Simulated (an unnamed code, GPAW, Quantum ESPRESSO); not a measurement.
# Zr3Ti5H8 (Ti on 62 % of the Zr sites, one arrangement): spectral function in the small cell's zone

Wanted: the spectral function A(k,E) of Zr3Ti5H8 (Ti on 62 % of the Zr sites, one arrangement) along the parent's path.

Calculated with the unnamed code, Quantum ESPRESSO 7.5 and GPAW 26.7.0; DFT, PBEsol, plane-wave PAW, default files, scalar-relativistic, in the first sound run; inputs show where later runs differ.

The structure was built from a prototype and need not be the compound's stable phase.

### 1. Starting point

It takes space group C2/m (No. 12, monoclinic). The conventional cell has a = 11.233 Å, b = 6.116 Å, c = 6.116 Å, α = 90.00°, β = 122.99°, γ = 90.00°. Ti has 4 H at 1.93 Å nearest. Nearest to Ti lie 4 H at 1.93 Å. Zr has 4 H at 1.93 Å nearest. Zr has 4 H at 1.93 Å nearest. It derives from ZrH. How the cell was made: substitutional alloy; site: Zr; solute: Ti; fraction 0.625; sites picked by the rule 'clustered', which a small cell need not show; lattice typed at the start. Farther neighbours are not listed.

### 2. Relaxation

Atoms near a foreign or missing neighbour move off the ideal sites, so they are relaxed first.

Contents of input.yaml:

```yaml
crystal:
  lattice:
    - [6.1164598421, 0.0, 0.0]
    - [0.0, 6.1164598421, 0.0]
    - [-3.0582299211, -3.0582299211, 4.7105878]
  atoms:
    - { symbol: Ti, position: [0.5, 0.25, 0.5] }
    - { symbol: Ti, position: [0.5, 0.75, 0.5] }
    - { symbol: Ti, position: [0.0, 0.25, 0.5] }
    - { symbol: Zr, position: [0.0, 0.75, 0.5] }
    - { symbol: Ti, position: [0.0, 0.25, 0.0] }
    - { symbol: Ti, position: [0.0, 0.75, 0.0] }
    - { symbol: Zr, position: [0.5, 0.25, 0.0] }
    - { symbol: Zr, position: [0.5, 0.75, 0.0] }
    - { symbol: H, position: [0.125, 0.125, 0.25] }
    - { symbol: H, position: [0.125, 0.625, 0.25] }
    - { symbol: H, position: [0.625, 0.125, 0.25] }
    - { symbol: H, position: [0.625, 0.625, 0.25] }
    - { symbol: H, position: [0.375, 0.375, 0.75] }
    - { symbol: H, position: [0.375, 0.875, 0.75] }
    - { symbol: H, position: [0.875, 0.375, 0.75] }
    - { symbol: H, position: [0.875, 0.875, 0.75] }
kpoints:
  mp_grid: { grid: [6, 6, 6] }
scf:
  occupations: { method: fermi_dirac, width: 0.05 }
  n_extra_bands: 18
hamiltonian:
  xc: pbesol
  pseudopotentials: { kind: paw }
output:
  forces: true
relax:
  f_tol: 0.04
  max_steps: 40
```

Started as:

```console
> dft run input.yaml --threads 4 --pin off --max-ram 14336MiB --backend cpu --events-out ev --progress --plain --runs-dir out
```

Numbers of over 12 decimals in the logs are rounded to 6 here.

Output:

```text
scf.n_extra_bands = 18 over 52 filled bands (N_el = 104.0): the run solves 70 bands
Engine: dft, aarch64-unknown-linux-gnu
Pseudopotentials: kind: paw
Pseudopotential: Ti, paw, valence charge 12, recommended cutoff 420 eV (normal), Ti.paw
Pseudopotential: Zr, paw, valence charge 12, recommended cutoff 420 eV (normal), Zr.paw
Pseudopotential: H, paw, valence charge 1, recommended cutoff 420 eV (normal), H.paw
Functional definition: PBEsol
  exchange = pbesol_x
  correlation = pbesol_c
Crystal: 16 atoms, lattice volume = 176.228 Å³
Basis set: ecut = 420 eV, 3423 PW (Γ), exchange–correlation on 90×90×90 points (8 copies of the dense FFT grid, shifted against one another)
Bands: 70, of which v1, the nominal top of the filled ones, is band 52 counted from 1 (51 counted from 0)
Symmetry: 4 space group operations
Space group: C2/m (ITA 12), of the structure as read, at distance tolerance 5.6e-5 Å
k-points: 68 of 216
Non-local potential: Ti, projectors of the file, l = 0: 3, l = 1: 2, l = 2: 3, l = 3: 1
Non-local potential: Zr, projectors of the file, l = 0: 3, l = 1: 2, l = 2: 2, l = 3: 2
Non-local potential: H, projectors of the file, l = 0: 2, l = 1: 1
PAW form: soft (Blöchl's): semilocal exchange-correlation on the pseudo side does not see the compensation charge
PAW frozen core: Ti, regenerated for the run's functional, and the local potential with it (the file was generated under x = pbe(κ = 0.804, μ = 0.219515), c = pbe(β = 0.066725))
PAW frozen core: Zr, regenerated for the run's functional, and the local potential with it (the file was generated under x = pbe(κ = 0.804, μ = 0.219515), c = pbe(β = 0.066725))
PAW one-centre angular grid: Ti, 590 points (default); XC on 64 Gauss nodes
PAW one-centre angular grid: Zr, 590 points (default); XC on 64 Gauss nodes
PAW one-centre angular grid: H, 110 points (default); XC on 64 Gauss nodes
Initial density: superposition of atomic densities (neutral atoms: chi_scale 0, normalization atom), corrected by the library's trained network
Initial wavefunctions: pseudopotential atomic-orbital guess
Functional: x = pbesol(κ = 0.804, μ = 0.123457), c = pbesol(β = 0.046)
SCF iter   1: F=—  HF=-24886.835111 eV  |F-HF|=—  |Δ(HF+E_count)|=         —  Δρ=1.27e-2  dr2=2.78e-1  ethr=1.77e-3  ⟨swp⟩=5.6  Hψ=18515  notcnv=0  defer=36
preconditioner: auto → Kerker (q_TF=auto, 2.499 Å⁻¹)  [metal: Δε(μ)=0.006 eV  Ē_g=4.683 eV  σ=0.050 eV  W_gap=0.03  n_scr=58 (ndim 8)  ℏωp=17.7 eV  f_vac=0.000  D(μ)=8.35/eV (n_scr^D=64)]
SCF iter   2: F=—  HF=-24886.790350 eV  |F-HF|=—  |Δ(HF+E_count)|=   4.48e-2  Δρ=6.36e-3  dr2=6.68e-2  ethr=2.67e-4  ⟨swp⟩=2.0  Hψ=6520  notcnv=0  defer=194
SCF iter   3: F=—  HF=-24886.775846 eV  |F-HF|=—  |Δ(HF+E_count)|=   1.45e-2  Δρ=1.22e-3  dr2=3.25e-3  ethr=6.42e-5  ⟨swp⟩=2.0  Hψ=6405  notcnv=0  defer=194
SCF iter   4: F=—  HF=-24886.775310 eV  |F-HF|=—  |Δ(HF+E_count)|=   5.36e-4  Δρ=2.83e-4  dr2=1.70e-4  ethr=3.12e-6  ⟨swp⟩=2.0  Hψ=5328  notcnv=0  defer=194
iter 5 did not close the SCF: its close was put off for the readings that it lacked (scf_convergence_deferred on its scf_iter line)
SCF iter   5: F=-24886.775270 eV  HF=-24886.775275 eV  |F-HF|=4.28e-6  |Δ(HF+E_count)|=   3.50e-5  Δρ=7.28e-5  dr2=1.02e-5  ethr=1.63e-7  ⟨swp⟩=2.3  Hψ=6307  notcnv=0  defer=194
SCF iter   6: F=-24886.775274 eV  HF=-24886.775274 eV  |F-HF|=1.45e-7  |Δ(HF+E_count)|=   1.03e-6  Δρ=1.56e-5  dr2=3.82e-7  ethr=9.82e-9  ⟨swp⟩=2.0  Hψ=13887  notcnv=0
SCF 1 converged in 6 iterations: F = -24886.775274 eV  dr2 = 3.82e-7
  greatest PAW one-centre occupation: 0.999 electrons in one spin orbital (limit 2), on the Ti atom at site 1 (counted from 0), in its partial waves of l = 0
relax step   1: F+E_penalty+E_count = -24886.77527350 eV  Δ(F+E_penalty+E_count) = +0.000e0 eV  max|allowed force component| = 8.509e-1 eV/Å  Δτ_max = 0.0000 Å  (6 SCF iters, dr2 threshold 4.00e-5 eV, accepted)
Initial density: handed on by an earlier stage of this run
Initial wavefunctions: those handed on with the density
iter 1 solved again at ethr=1.25e-3 eV; its pass at ethr=3.10e-3 eV (dr2=1.30e0 eV) is discarded
SCF iter   1: F=—  HF=-24887.130571 eV  |F-HF|=—  |Δ(HF+E_count)|=         —  Δρ=1.94e-2  dr2=1.27e0  ethr=1.25e-3  ⟨swp⟩=1.0  Hψ=14206  notcnv=0  defer=191
preconditioner: auto → Kerker (q_TF=auto, 2.499 Å⁻¹)  [metal: Δε(μ)=0.005 eV  Ē_g=4.617 eV  σ=0.050 eV  W_gap=0.02  n_scr=58 (ndim 8)  ℏωp=17.7 eV  f_vac=0.000  D(μ)=8.98/eV (n_scr^D=64)]
SCF iter   2: F=—  HF=-24887.012802 eV  |F-HF|=—  |Δ(HF+E_count)|=   1.18e-1  Δρ=1.03e-2  dr2=3.23e-1  ethr=1.22e-3  ⟨swp⟩=2.0  Hψ=4974  notcnv=0  defer=191
SCF iter   3: F=—  HF=-24886.963850 eV  |F-HF|=—  |Δ(HF+E_count)|=   4.90e-2  Δρ=1.28e-3  dr2=2.38e-3  ethr=3.11e-4  ⟨swp⟩=2.2  Hψ=6869  notcnv=0  defer=191
SCF iter   4: F=—  HF=-24886.963514 eV  |F-HF|=—  |Δ(HF+E_count)|=   3.36e-4  Δρ=2.81e-4  dr2=1.52e-4  ethr=2.29e-6  ⟨swp⟩=2.0  Hψ=5833  notcnv=0  defer=192
iter 5 did not close the SCF: its close was put off for the readings that it lacked (scf_convergence_deferred on its scf_iter line)
SCF iter   5: F=-24886.963496 eV  HF=-24886.963500 eV  |F-HF|=4.17e-6  |Δ(HF+E_count)|=   1.47e-5  Δρ=6.13e-5  dr2=7.37e-6  ethr=1.46e-7  ⟨swp⟩=2.0  Hψ=5344  notcnv=0  defer=192
SCF iter   6: F=-24886.963499 eV  HF=-24886.963499 eV  |F-HF|=2.13e-7  |Δ(HF+E_count)|=   5.80e-7  Δρ=1.39e-5  dr2=3.80e-7  ethr=7.09e-9  ⟨swp⟩=2.0  Hψ=13093  notcnv=0
SCF 2 converged in 6 iterations: F = -24886.963499 eV  dr2 = 3.80e-7
  greatest PAW one-centre occupation: 0.999 electrons in one spin orbital (limit 2), on the Ti atom at site 0 (counted from 0), in its partial waves of l = 0
relax step   2: F+E_penalty+E_count = -24886.96349889 eV  Δ(F+E_penalty+E_count) = -1.882e-1 eV  max|allowed force component| = 3.916e-1 eV/Å  Δτ_max = 0.1678 Å  (6 SCF iters, dr2 threshold 4.53e-5 eV, accepted)
SCF iter   1: F=—  HF=-24887.038452 eV  |F-HF|=—  |Δ(HF+E_count)|=         —  Δρ=6.27e-3  dr2=1.28e-1  ethr=1.33e-3  ⟨swp⟩=2.3  Hψ=7559  notcnv=0  defer=183
preconditioner: auto → Kerker (q_TF=auto, 2.499 Å⁻¹)  [metal: Δε(μ)=0.001 eV  Ē_g=4.650 eV  σ=0.050 eV  W_gap=0.01  n_scr=58 (ndim 8)  ℏωp=17.7 eV  f_vac=0.000  D(μ)=8.77/eV (n_scr^D=64)]
SCF iter   2: F=—  HF=-24887.026350 eV  |F-HF|=—  |Δ(HF+E_count)|=   1.21e-2  Δρ=3.32e-3  dr2=3.24e-2  ethr=1.23e-4  ⟨swp⟩=1.1  Hψ=5513  notcnv=0  defer=183
SCF iter   3: F=—  HF=-24887.021158 eV  |F-HF|=—  |Δ(HF+E_count)|=   5.19e-3  Δρ=4.27e-4  dr2=2.61e-4  ethr=3.12e-5  ⟨swp⟩=2.0  Hψ=5659  notcnv=0  defer=183
SCF iter   4: F=—  HF=-24887.021243 eV  |F-HF|=—  |Δ(HF+E_count)|=   8.45e-5  Δρ=8.42e-5  dr2=1.24e-5  ethr=2.51e-7  ⟨swp⟩=2.0  Hψ=5828  notcnv=0  defer=183
iter 5 did not close the SCF: its close was put off for the readings that it lacked (scf_convergence_deferred on its scf_iter line)
SCF iter   5: F=-24887.021241 eV  HF=-24887.021242 eV  |F-HF|=4.55e-7  |Δ(HF+E_count)|=   1.36e-6  Δρ=2.01e-5  dr2=7.62e-7  ethr=1.19e-8  ⟨swp⟩=2.0  Hψ=5674  notcnv=0  defer=183
SCF iter   6: F=-24887.021241 eV  HF=-24887.021241 eV  |F-HF|=2.37e-8  |Δ(HF+E_count)|=   6.50e-8  Δρ=4.15e-6  dr2=4.06e-8  ethr=7.33e-10  ⟨swp⟩=2.0  Hψ=12847  notcnv=0
SCF 3 converged in 6 iterations: F = -24887.021241 eV  dr2 = 4.06e-8
relax step   3: F+E_penalty+E_count = -24887.02124144 eV  Δ(F+E_penalty+E_count) = -5.774e-2 eV  max|allowed force component| = 7.798e-3 eV/Å  Δτ_max = 0.0589 Å  (6 SCF iters, dr2 threshold 9.58e-6 eV, accepted)
iter 1 solved again at ethr=3.89e-11 eV; its pass at ethr=3.10e-3 eV (dr2=4.04e-8 eV) is discarded
SCF iter   1: F=—  HF=-24887.021248 eV  |F-HF|=—  |Δ(HF+E_count)|=         —  Δρ=4.16e-6  dr2=4.04e-8  ethr=3.89e-11  ⟨swp⟩=1.0  Hψ=11560  notcnv=0  defer=183
preconditioner: auto → Kerker (q_TF=auto, 2.499 Å⁻¹)  [metal: Δε(μ)=0.005 eV  Ē_g=4.637 eV  σ=0.050 eV  W_gap=0.03  n_scr=58 (ndim 8)  ℏωp=17.7 eV  f_vac=0.000  D(μ)=8.86/eV (n_scr^D=64)]
iter 2 did not close the SCF: its close was put off for the readings that it lacked (scf_convergence_deferred on its scf_iter line)
SCF iter   2: F=-24887.021241 eV  HF=-24887.021241 eV  |F-HF|=7.18e-9  |Δ(HF+E_count)|=   6.19e-6  Δρ=2.51e-6  dr2=1.43e-8  ethr=3.89e-11  ⟨swp⟩=2.0  Hψ=5433  notcnv=0  defer=183
iter 3 did not close the SCF: its close was put off for the readings that it lacked (scf_convergence_deferred on its scf_iter line)
SCF iter   3: F=-24887.021241 eV  HF=-24887.021241 eV  |F-HF|=1.89e-10  |Δ(HF+E_count)|=   1.71e-9  Δρ=4.99e-7  dr2=4.76e-10  ethr=1.38e-11  ⟨swp⟩=2.2  Hψ=5389  notcnv=0  defer=183
iter 4 did not close the SCF: its close was put off for the readings that it lacked (scf_convergence_deferred on its scf_iter line)
SCF iter   4: F=-24887.021241 eV  HF=-24887.021241 eV  |F-HF|=7.28e-12  |Δ(HF+E_count)|=  6.18e-11  Δρ=8.67e-8  dr2=1.81e-11  ethr=1.00e-12  ⟨swp⟩=1.3  Hψ=4615  notcnv=0  defer=183
iter 5 did not close the SCF: its close was put off for the readings that it lacked (scf_convergence_deferred on its scf_iter line)
SCF iter   5: F=-24887.021241 eV  HF=-24887.021241 eV  |F-HF|=3.64e-12  |Δ(HF+E_count)|=  3.64e-12  Δρ=1.71e-8  dr2=5.08e-13  ethr=1.00e-12  ⟨swp⟩=1.0  Hψ=4574  notcnv=0  defer=183
SCF iter   6: F=-24887.021241 eV  HF=-24887.021241 eV  |F-HF|=7.28e-12  |Δ(HF+E_count)|=  3.64e-12  Δρ=4.67e-9  dr2=3.61e-14  ethr=1.00e-12  ⟨swp⟩=1.0  Hψ=9606  notcnv=0
SCF 4 converged in 6 iterations: F = -24887.021241 eV  dr2 = 3.61e-14
relax step   4: F+E_penalty+E_count = -24887.02124146 eV  Δ(F+E_penalty+E_count) = -1.910e-8 eV  max|allowed force component| = 7.825e-3 eV/Å  Δτ_max = 0.0000 Å  (6 SCF iters, accepted)
SCF converged after 6 iterations
Free energy (F): -24887.021241 eV
Harris-Foulkes:  -24887.021241 eV  (|F-HF|=7.28e-12)
Internal energy: -24886.945916 eV  (E = F + TS)
E sigma→0 (E₀):  -24886.983579 eV
Entropy (-TS):   -0.075325 eV (-4.708 meV/atom)
Fermi energy:    12.336112 eV
--- Per-component energies (eV) ---
  E_band       = -1171.456018
  E_kinetic    = 2477.870974
  E_local      = -6344.053552  (includes V_loc(G=0)·N_el)
  E_nonlocal   = 298.886618
  E_hartree    = 2386.902156
  E_xc         = -1041.915995
  E_vxc        = -1279.186205  (∫ρ·V_xc dr)
  E_paw        = -13814.802842  (= ΣΔE_a)
  E_vpaw       = -1098.768881  (= ΣTr[D̂ρ^β])
  E_aug_tail   = -0.009282  (compensation charges beyond the density's cutoff)
  E_ewald      = -8851.018076
  E_core_change = 1.194083  (= ΣΔE_core)
  E_smearing   = -0.075325  (= −TS)
  E_closure    = 0.000000  (closes the sum)
  Σ components = -24887.021241   (vs F -24887.021241, Δ=0.00e0)
--- Forces (eV/Å), atoms counted from 1 ---
  atom   1  Ti    -0.00000000     0.00000000     0.00000000
  atom   2  Ti     0.00000000     0.00000000     0.00000000
  atom   3  Ti     0.00000000     0.00000000     0.00000000
  atom   4  Zr     0.00000000     0.00000000     0.00000000
  atom   5  Ti     0.00000000     0.00000000     0.00000000
  atom   6  Ti    -0.00000000     0.00000000     0.00000000
  atom   7  Zr     0.00000000     0.00000000     0.00000000
  atom   8  Zr     0.00000000     0.00000000     0.00000000
  atom   9  H     -0.00089978    -0.00000000     0.00023112
  atom  10  H      0.00747580     0.00000000    -0.00561905
  atom  11  H      0.00007503     0.00000000    -0.00619376
  atom  12  H      0.00782500     0.00000000    -0.00629640
  atom  13  H     -0.00007503    -0.00000000     0.00619376
  atom  14  H     -0.00782500    -0.00000000     0.00629640
  atom  15  H      0.00089978     0.00000000    -0.00023112
  atom  16  H     -0.00747580    -0.00000000     0.00561905
  max |Σ_I F_I| component: 2.60e-18 eV/Å
--- Relaxed structure (4 steps of the walk, 4 accepted, 0 SCFs on fresh bases) ---
  F+E_penalty+E_count = -24887.02124146 eV   max|allowed force component| = 7.825e-3 eV/Å
  atoms:
    - { symbol: Ti, position: [0.5, 0.250000, 0.500000] }
    - { symbol: Ti, position: [0.5, 0.75, 0.500000] }
    - { symbol: Ti, position: [5.551115123125783e-17, 0.250000, 0.500000] }
    - { symbol: Zr, position: [5.551115123125783e-17, 0.75, 0.500000] }
    - { symbol: Ti, position: [3.0663188983621953e-19, 0.250000, 0] }
    - { symbol: Ti, position: [3.0663188963427114e-19, 0.750000, 0] }
    - { symbol: Zr, position: [0.500000, 0.250000, 0] }
    - { symbol: Zr, position: [0.500000, 0.750000, 0] }
    - { symbol: H, position: [0.125069, 0.125143, 0.250286] }
    - { symbol: H, position: [0.133172, 0.619602, 0.239203] }
    - { symbol: H, position: [0.637122, 0.137168, 0.274336] }
    - { symbol: H, position: [0.616685, 0.631426, 0.262852] }
    - { symbol: H, position: [0.362878, 0.362832, 0.725664] }
    - { symbol: H, position: [0.383315, 0.868574, 0.737148] }
    - { symbol: H, position: [0.874931, 0.374857, 0.749714] }
    - { symbol: H, position: [0.866828, 0.880398, 0.760797] }
```

It took 34 s on 4 threads of Arm Neoverse V2, shared host; peak memory 1 GiB.

Step by step:

```tsv
step	energy less that of the first step (eV)	largest force component (eV/Å)
1	0.0000	0.8509
2	-0.1882	0.3916
3	-0.2460	0.0078
4	-0.2460	0.0078
```

Forces are held to the 4 operations that the run works with; a distortion that breaks them can't arise in this run.

The atoms that moved most (Å):

```tsv
atom	dx	dy	dz	length
H13	0.000	0.000	-0.115	0.115
H11	0.000	0.000	0.115	0.115
H14	0.090	0.000	-0.061	0.109
H12	-0.090	0.000	0.061	0.109
H10	0.083	0.000	-0.051	0.097
H16	-0.083	0.000	0.051	0.097
```

Numbers from this step:

```yaml
free_energy: -24887.0212 eV
energy_at_zero_smearing: -24886.9836 eV
smearing_term_ts: 0.07533 eV
fermi_energy: 12.34 eV
symmetry_operations: 4
```

The relaxation ends 15 meV an atom lower, with a largest force component of 0.0078 eV/Å.

[end of part 1 of 7]

[Logs are printed without paths, hosts, clocks, repeated set-up lines and the standing remarks that a program may print on its own settings, such as how far it seeks lower states.]

[Hosts, paths, dates, database ids (printed as entryN), source tags and the programs' standing remarks are cut or masked in the printed files.]

[Maps of the electrostatic potential energy from the unnamed code leave out the sawtooth potential of an applied field or a dipole correction, so their vacuum need not be flat; work functions include it.]
